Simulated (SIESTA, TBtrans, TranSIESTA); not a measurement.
# Transport through furandithiolate between two C chains

Wanted: T(E) and the current-voltage curve of furandithiolate between two C chains. The current runs along the third cell vector; the first and last atoms are layers of the leads.

Method: PBEsol, numerical atomic orbitals (DZP), PseudoDojo norm-conserving files converted to PSML; Green functions with half-infinite leads, in the first sound run; inputs show where later runs differ, in SIESTA 5.4.2, TranSIESTA 5.4.2 and TBtrans 5.4.2.

## 1. Set-up

The cell holds 25 atoms: 20 C, 2 S, 2 H and 1 O. Cell: a = 13.037 Å, b = 9.000 Å, c = 27.797 Å, α = 90.0°, β = 90.0°, γ = 90.0°. Regions: left electrode layer, 6 atoms (6 C); scattering region, 13 atoms (8 C, 2 S, 2 H and 1 O); right electrode layer, 6 atoms (6 C). Vacuum lies along a and b. The structure's axis is c.

Coordinates:

```xyz
25
Lattice="13.0372 0.0000 0.0000 0.0000 9.0000 0.0000 0.0000 0.0000 27.7967" Properties=species:S:1:pos:R:3
C     6.5186    4.5000    0.6400
C     6.5186    4.5000    1.9200
C     6.5186    4.5000    3.2000
C     6.5186    4.5000    4.4800
C     6.5186    4.5000    5.7600
C     6.5186    4.5000    7.0400
C     6.5186    4.5000    8.3200
C     6.5186    4.5000    9.6000
S     7.2889    4.5000   11.1714
C     7.5998    4.5000   12.8808
H     9.7872    4.5000   13.0673
C     8.8127    4.5000   13.5354
O     6.5894    4.5000   13.7950
C     8.5233    4.5000   14.9225
C     7.1485    4.5000   15.0392
H     9.2350    4.5000   15.7360
S     6.1741    4.5000   16.4809
C     6.5186    4.5000   18.1967
C     6.5186    4.5000   19.4767
C     6.5186    4.5000   20.7567
C     6.5186    4.5000   22.0367
C     6.5186    4.5000   23.3167
C     6.5186    4.5000   24.5967
C     6.5186    4.5000   25.8767
C     6.5186    4.5000   27.1567
```

## 2. The electrode

First the electrode alone: a periodic run of one principal layer, saved for the self-energies. Its Fermi level is the reference for all that follows.

File ELEC.fdf:

```
SystemLabel ELEC
NumberOfAtoms 6
NumberOfSpecies 4
%block ChemicalSpeciesLabel
  1 6 C
  2 16 S
  3 1 H
  4 8 O
%endblock ChemicalSpeciesLabel
LatticeConstant 1.0 Ang
%block LatticeVectors
  13.037247 0.000000 0.000000
  0.000000 9.000000 0.000000
  0.000000 0.000000 7.680000
%endblock LatticeVectors
AtomicCoordinatesFormat Ang
%block AtomicCoordinatesAndAtomicSpecies
  6.518624 4.500000 0.640000 1
  6.518624 4.500000 1.920000 1
  6.518624 4.500000 3.200000 1
  6.518624 4.500000 4.480000 1
  6.518624 4.500000 5.760000 1
  6.518624 4.500000 7.040000 1
%endblock AtomicCoordinatesAndAtomicSpecies
XC.Functional GGA
XC.Authors PBEsol
PAO.BasisSize DZP
PAO.EnergyShift 0.01 Ry
PAO.SplitNorm 0.15
Mesh.Cutoff 300 Ry
ElectronicTemperature 300 K
Spin non-polarized
MaxSCFIterations 200
SCF.MustConverge true
SCF.DM.Tolerance 0.0001
SCF.H.Tolerance 0.001 eV
SCF.Mixer.Method Pulay
SCF.Mixer.Weight 0.1
SCF.Mixer.History 10
WriteMullikenPop 1
%block kgrid.MonkhorstPack
  1 0 0 0.0
  0 1 0 0.0
  0 0 40 0.0
%endblock kgrid.MonkhorstPack
Diag.ParallelOverK true
TS.HS.Save true
TS.DE.Save true
```

Launch:

```bash
OMP_NUM_THREADS=1 mpirun -n 4 siesta ELEC.fdf > main.lead.out
```

The program printed:

```text
[set-up: chosen lines alone; mixer, timer, moment and ruler lines and repeats of a warning are left out throughout]
                           *  WELCOME TO SIESTA  *
reinit: Reading from file ELEC.fdf
reinit: System Label: ELEC
%block PAO.Basis                 # Define Basis set
# WARNING: This information might be incomplete!
C                     2                    # Species label, number of l-shells
 n=2   0   2                         # n, l, Nzeta
   4.484      3.054
   1.000      1.000
 n=2   1   2 P   1                   # n, l, Nzeta, Polarization, NzetaPol
   5.414      3.681
   1.000      1.000
S                     2                    # Species label, number of l-shells
 n=3   0   2                         # n, l, Nzeta
   4.449      3.088
   1.000      1.000
 n=3   1   2 P   1                   # n, l, Nzeta, Polarization, NzetaPol
   5.490      3.843
   1.000      1.000
H                     1                    # Species label, number of l-shells
 n=1   0   2 P   1                   # n, l, Nzeta, Polarization, NzetaPol
   5.254      3.547
   1.000      1.000
O                     2                    # Species label, number of l-shells
 n=2   0   2                         # n, l, Nzeta
   3.540      2.304
   1.000      1.000
 n=2   1   2 P   1                   # n, l, Nzeta, Polarization, NzetaPol
   4.291      2.777
   1.000      1.000
%endblock PAO.Basis
siesta: System type = chain
initatomlists: Number of atoms, orbitals, and projectors:      6    78    48
redata: Spin configuration                          = none
redata: Mesh Cutoff                                 =   300.0000 Ry
redata: Max. number of SCF Iter                     =      200
Total number of electrons:    24.000000
siesta: k-grid: Number of k-points = 21
Attempting to read DM from file... Failed...
InitMesh: MESH = 144 x 96 x 90 = 1244160
InitMesh: Mesh cutoff (required, used) =   300.000   314.456 Ry
[...]
iscf     Eharris(eV)        E_KS(eV)     FreeEng(eV)     dDmax    Ef(eV) dHmax(eV)
   scf:    1     -977.028744     -969.791499     -969.795184  1.930346 -6.378038  3.916367
   scf:    2     -970.098836     -969.947184     -969.950868  0.010536 -6.132871  3.332474
   scf:    3     -970.649000     -970.368979     -970.372659  0.066226 -4.772887  0.085813
   scf:    4     -970.255156     -970.320499     -970.324181  0.026839 -5.380818  1.161932
   scf:    5     -970.402602     -970.369502     -970.373182  0.023980 -4.860453  0.036027
   scf:    6     -970.369561     -970.369533     -970.373213  0.000346 -4.851077  0.017587
   scf:    7     -970.369553     -970.369545     -970.373225  0.000396 -4.843390  0.000130
mix: Pulay -- inversion failed, > SVD [rank/size] 3 / 6
   scf:    8     -970.369545     -970.369545     -970.373225  0.000003 -4.843450  0.000003
SCF Convergence by DM+H criterion
max |DM_out - DM_in|         :     0.0000027225
max |H_out - H_in|      (eV) :     0.0000028564
SCF cycle converged after 8 iterations
[...]
siesta: E_KS(eV) =             -970.3695
[...]
Max    0.000000    constrained
[...]
siesta: Final energy (eV):
siesta:  Band Struct. =    -314.007303
siesta:       Kinetic =     655.302486
siesta:       Hartree =    1520.922243
siesta:         Edftu =       0.000000
siesta:       Eso     =       0.000000
siesta:    Ext. field =       0.000000
siesta:         Exch. =    -308.350990
siesta:         Corr. =     -31.271570
siesta:     Bulk bias =       0.000000
siesta:   Exch.-corr. =    -339.622560
siesta:  Ion-electron =   -3639.414175
siesta:       Ion-ion =     832.442461
siesta:       Ekinion =       0.000000
siesta: D3 dispersion =       0.000000
siesta:         Total =    -970.369545
siesta:         Fermi =      -4.843450
[...]
WARNING: BASIS_ENTHALPY and BASIS_HARRIS_ENTHALPY files are deprecated. They will be removed in future releases.
[...]
Mulliken Atomic Populations:
Atom #   charge [q] valence [e]  Species
     1    -0.000000    4.000000  C
     2    -0.000000    4.000000  C
     3     0.000000    4.000000  C
     4    -0.000000    4.000000  C
     5     0.000000    4.000000  C
     6     0.000000    4.000000  C
--------------------
 Total    -0.000000
[...]
Job completed
Job completed
```

Run time: 4.1 s. Hardware: 4 MPI ranks of Arm Neoverse V1, shared host; peak memory 0.71 GiB.

This step gave:

- free energy: -970.3732 eV
- Fermi energy: -4.843 eV
- orbitals: 78
- largest coupling past the next principal layer: 0 eV

SIESTA lists orbital radii in bohr. The longest on the lead's atoms, 5.41 bohr, is 2.86 Å, so two such orbitals overlap up to 5.73 Å; the nearest atoms of layers two apart are 8.96 Å apart. The projectors of the pseudopotentials let the Hamiltonian reach a little farther than the overlap.

The open system couples each principal layer to its neighbours alone. The stored Hamiltonian has no element past the next layer.

(Part 1 of 5 ends here.)

[Logs are printed without paths, hosts, clocks, repeated set-up lines and the standing remarks that a program may print on its own settings, such as how far it seeks lower states.]

[Hosts, paths, dates, database ids (printed as entryN), source tags and the programs' standing remarks are cut or masked in the printed files.]

[The hand estimate by Mott's formula is printed only where it lies within 25 % of the full integral.]
